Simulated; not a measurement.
# Te2Mo (2H monolayer): band edges against the vacuum level, part 2 of 2

Wanted: ionisation potential and electron affinity of Te2Mo (2H monolayer) from density functionals and G0W0.

Density functionals and G0W0, plane waves, PAW, Coulomb interaction cut off across the vacuum. Known limits of the many-body steps: not at the basis limit; coarse mesh for a sheet; no spin-orbit coupling.

So far. Step 5 (PBE0, 6×6×1 mesh): The gap stands +1.07 eV against PBE. Step 6 (G0W0@PBE, 166 bands, 9×9×1 mesh): The gap on the mesh goes from 1.08 eV to 1.58 eV, a correction of +0.50 eV. Between the two edge states, bare exchange in place of the xc potential would open the gap by 4.30 eV, and correlation takes back 3.80 eV.

## Step 7: G0W0@PBE, 428 bands, 9×9×1 mesh

Level of this step: G0W0 on PBE, plane waves, PAW.

Another rung: the empty bands reach about as high as the screening cutoff, so the two stay in balance.

input.yaml

```yaml
crystal:
  lattice:
    - [3.5551949043, 0.0, 0.0]
    - [-1.7775974521, 3.0788891025, 0.0]
    - [0.0, 0.0, 30.4]
  atoms:
    - { symbol: Mo, position: [0.3333333333, 0.6666666667, 0.5] }
    - { symbol: Te, position: [0.6666666667, 0.3333333333, 0.5594649961] }
    - { symbol: Te, position: [0.6666666667, 0.3333333333, 0.4405350039] }
  periodic: [true, true, false]
kpoints:
  mp_grid: { grid: [9, 9, 1] }
hamiltonian:
  xc: pbe
  pseudopotentials: { kind: paw, paw: { folder: "./paw" } }
scf:
  occupations: { method: fixed }
gw:
  n_empty_bands: 405
  ecut_chi: 66.0
  qp_bands: [v2, c2]
  qp_kpoints: band_edges
  screening: { model: contour_deformation }
```

Command:

```bash
$ dft run input.yaml --threads 3 --pin off --max-ram 92160MiB --backend cuda --events-out ev --progress --plain --runs-dir out --devices 1 --max-vram 13GiB
```

Numbers of over 12 decimals in the logs are rounded to 6 here.

Output:

```text
GPUs: using 1 of 1 available (devices: 1).
[...]
GPU FFT provider: cuFFT
GPU libraries: cuBLAS 13.8.2, cuFFT 12.4.0, cuSOLVER 12.3.4
Crystal: 3 atoms, lattice volume = 332.760 Å³
Basis set: ecut = 420 eV, 6407 PW (Γ)
Bands: 28, of which v1, the nominal top of the filled ones, is band 23 counted from 1 (22 counted from 0)
Symmetry: 12 space group operations
[...]
k-points: 12 of 81 (time reversal used)
[...]
1    25     -2.3878   -12.3021    -3.7908   -16.5387  0.6789    -1.9254    -1.9422  root
[...]
11    22     -6.5917   -18.2949     1.9728   -16.1484  0.6801    -6.7673    -6.7653  root
    11    23     -4.8689   -18.2106     0.2211   -18.1092  0.6886    -4.7495    -4.7491  root
    11    24     -3.7915   -15.3758    -3.5637   -19.5789  0.6837    -3.1333    -3.1521  root
    11    25     -2.9885   -12.8840    -3.7223   -17.1974  0.7067    -2.3800    -2.3974  root
[key lines of the parts left out:]
SCF converged after 10 iterations
Free energy (F): -18916.956360 eV
Fermi energy:    -4.868881 eV
```

It took 81 s on 1 × NVIDIA H100 80GB HBM3 (shared by 6 runs) with 3 threads of AMD EPYC 7R13 (Zen 3), shared host; peak memory 2.2 GiB.

This step gave:

```
bands summed                                 : 428
plane waves in the screening matrix          : 419
G0W0 gap on the mesh                         : 1.597 eV
k of the valence top                         : 0.3333, 0.3333, 0
k of the conduction bottom                   : 0.3333, 0.3333, 0
starting gap on the mesh                     : 1.077 eV
least direct G0W0 gap on the computed points : 1.597 eV
```

Against the run with 9×9×1 mesh, 143 empty bands, screening to 33 eV, the gap moves by +0.018 eV.

## Step 8: G0W0@PBE, 894 bands, 9×9×1 mesh

Changes to input.yaml since step 7:

```diff
@@ -17,5 +17,6 @@
   occupations: { method: fixed }
+  convergence: { dr2_threshold: 1.0e-10 }
 gw:
-  n_empty_bands: 405
-  ecut_chi: 66.0
+  n_empty_bands: 871
+  ecut_chi: 110.0
   qp_bands: [v2, c2]
```

Output:

```text
GPUs: using 1 of 1 available (devices: 1).
[...]
GPU FFT provider: cuFFT
GPU libraries: cuBLAS 13.8.2, cuFFT 12.4.0, cuSOLVER 12.3.4
Crystal: 3 atoms, lattice volume = 332.760 Å³
Basis set: ecut = 420 eV, 6407 PW (Γ)
Bands: 28, of which v1, the nominal top of the filled ones, is band 23 counted from 1 (22 counted from 0)
Symmetry: 12 space group operations
[...]
k-points: 12 of 81 (time reversal used)
[...]
1    25     -2.3878   -12.3021    -3.9923   -16.5387  0.6756    -2.1378    -2.1437  root
[...]
11    22     -6.5916   -18.2949     1.7711   -16.1484  0.6784    -6.9763    -6.9670  root
    11    23     -4.8688   -18.2106     0.0283   -18.1093  0.6845    -4.9421    -4.9419  root
    11    24     -3.7915   -15.3758    -3.7510   -19.5789  0.6783    -3.3310    -3.3393  root
    11    25     -2.9885   -12.8840    -3.8879   -17.1974  0.7043    -2.5549    -2.5629  root
[key lines of the parts left out:]
SCF converged after 11 iterations
Free energy (F): -18916.956360 eV
Fermi energy:    -4.868843 eV
```

Run time: 2.5 min. Hardware: 1 × NVIDIA H100 80GB HBM3 (shared by 6 runs) with 3 threads; peak memory 4.2 GiB; 3.6 min of CPU time.

This step gave:

```
bands summed                                 : 894
plane waves in the screening matrix          : 777
G0W0 gap on the mesh                         : 1.603 eV
k of the valence top                         : 0.3333, 0.3333, 0
k of the conduction bottom                   : 0.3333, 0.3333, 0
starting gap on the mesh                     : 1.077 eV
least direct G0W0 gap on the computed points : 1.603 eV
```

Against the run with 9×9×1 mesh, 405 empty bands, screening to 66 eV, the gap moves by +0.006 eV.

## Step 9: G0W0@PBE, 1624 bands, 9×9×1 mesh

Changes to input.yaml since step 8:

```diff
@@ -17,6 +17,5 @@
   occupations: { method: fixed }
-  convergence: { dr2_threshold: 1.0e-10 }
 gw:
-  n_empty_bands: 871
-  ecut_chi: 110.0
+  n_empty_bands: 1601
+  ecut_chi: 165.0
   qp_bands: [v2, c2]
```

Output:

```text
GPUs: using 1 of 1 available (devices: 1).
[...]
GPU FFT provider: cuFFT
GPU libraries: cuBLAS 13.8.2, cuFFT 12.4.0, cuSOLVER 12.3.4
Crystal: 3 atoms, lattice volume = 332.760 Å³
Basis set: ecut = 420 eV, 6407 PW (Γ)
Bands: 28, of which v1, the nominal top of the filled ones, is band 23 counted from 1 (22 counted from 0)
Symmetry: 12 space group operations
[...]
k-points: 12 of 81 (time reversal used)
[...]
1    25     -2.3878   -12.3021    -4.1068   -16.5387  0.6740    -2.2565    -2.2581  root
[...]
11    22     -6.5917   -18.2949     1.6596   -16.1484  0.6785    -7.0948    -7.0785  root
    11    23     -4.8689   -18.2106    -0.0794   -18.1092  0.6822    -5.0506    -5.0496  root
    11    24     -3.7915   -15.3758    -3.8602   -19.5789  0.6747    -3.4441    -3.4487  root
    11    25     -2.9885   -12.8840    -3.9851   -17.1974  0.7034    -2.6557    -2.6602  root
[key lines of the parts left out:]
SCF converged after 10 iterations
Free energy (F): -18916.956360 eV
Fermi energy:    -4.868881 eV
```

The job ended after 6 min (1 × NVIDIA H100 80GB HBM3 (shared by 6 runs) with 3 threads; peak memory 9.7 GiB).

Numbers from this step:

```yaml
bands_summed: 1624
plane_waves_in_the_screening_matrix: 1623
g0w0_gap_on_the_mesh: 1.601 eV
k_of_the_valence_top: 0.3333, 0.3333, 0
k_of_the_conduction_bottom: 0.3333, 0.3333, 0
starting_gap_on_the_mesh: 1.077 eV
least_direct_g0w0_gap_on_the_computed_points: 1.601 eV
```

Against the run with 9×9×1 mesh, 871 empty bands, screening to 110 eV, the gap moves by −0.002 eV.

## Step 10: Edges on one scale

Energies in eV below the vacuum level of the top face. Times are wall times on 1 × NVIDIA H100 80GB HBM3 (shared by 6 runs) with 3 threads of AMD EPYC 7R13 (Zen 3), shared host. The host was busy with other work, so they are no guide to cost.

| level | mesh | ionisation potential | electron affinity | difference | time |
| --- | --- | --- | --- | --- | --- |
| PBE | 6×6×1 | 4.87 | 3.79 | 1.08 | 21 s |
| r2SCAN | 9×9×1 | 5.01 | 3.86 | 1.15 | 23 s |
| HSE06 | 6×6×1 | 5.20 | 3.70 | 1.49 | 33 s |
| PBE0 | 6×6×1 | 5.53 | 3.38 | 2.15 | 60 s |
| G0W0@PBE, 166 bands | 9×9×1 | 4.38 | 2.80 | 1.58 | 39 s |
| G0W0@PBE, 428 bands | 9×9×1 | 4.75 | 3.15 | 1.60 | 81 s |
| G0W0@PBE, 894 bands | 9×9×1 | 4.94 | 3.34 | 1.60 | 2.5 min |
| G0W0@PBE, 1624 bands | 9×9×1 | 5.05 | 3.45 | 1.60 | 6 min |

## Step 11: What came out

```
PBE                                            : IP 4.87 eV, EA 3.79 eV
r2SCAN                                         : IP 5.01 eV, EA 3.86 eV
HSE06                                          : IP 5.20 eV, EA 3.70 eV
PBE0                                           : IP 5.53 eV, EA 3.38 eV
G0W0@PBE, 1624 bands (short of the band limit) : IP 5.05 eV, EA 3.45 eV
estimated G0W0 limit                           : IP 5.18 eV, EA 3.58 eV
known limits                                   : not at the basis limit; coarse mesh for a sheet; no spin-orbit coupling
```

What this shows: From 166 to 1624 bands the ionisation potential grows by +0.67 eV while the gap changes by +0.02 eV. A line in one over the bands estimates limits of 5.18 eV and 3.58 eV; the pair below gives 5.12 eV for the first, so the estimate is still climbing and is likely low. Against PBE, G0W0 at that limit moves the valence edge by −0.31 eV and the conduction edge by +0.21 eV. Absolute G0W0 levels, the valence edge above all, usually converge more slowly with bands than the gap, and all values hold for this one mesh. The mesh in the plane is coarse for a sheet; gap and any exciton binding can still move on denser ones. The many-body steps are scalar-relativistic: spin-orbit coupling is not in them.

[Paths, hosts, dates, memory and timing lines, banners, echoed tables and standing remarks are left out of the program output.]

[Logs are printed without paths, hosts, clocks, repeated set-up lines and the standing remarks that a program may print on its own settings, such as how far it seeks lower states.]

[Runs of the session that timed out or met a known fault of the program may be left out.]

[Cells called generated may have been cut or substituted from an entry of the Crystallography Open Database or the Materials Project.]

[Hosts, paths, dates, database ids (printed as entryN), source tags and the programs' standing remarks are cut or masked in the printed files.]
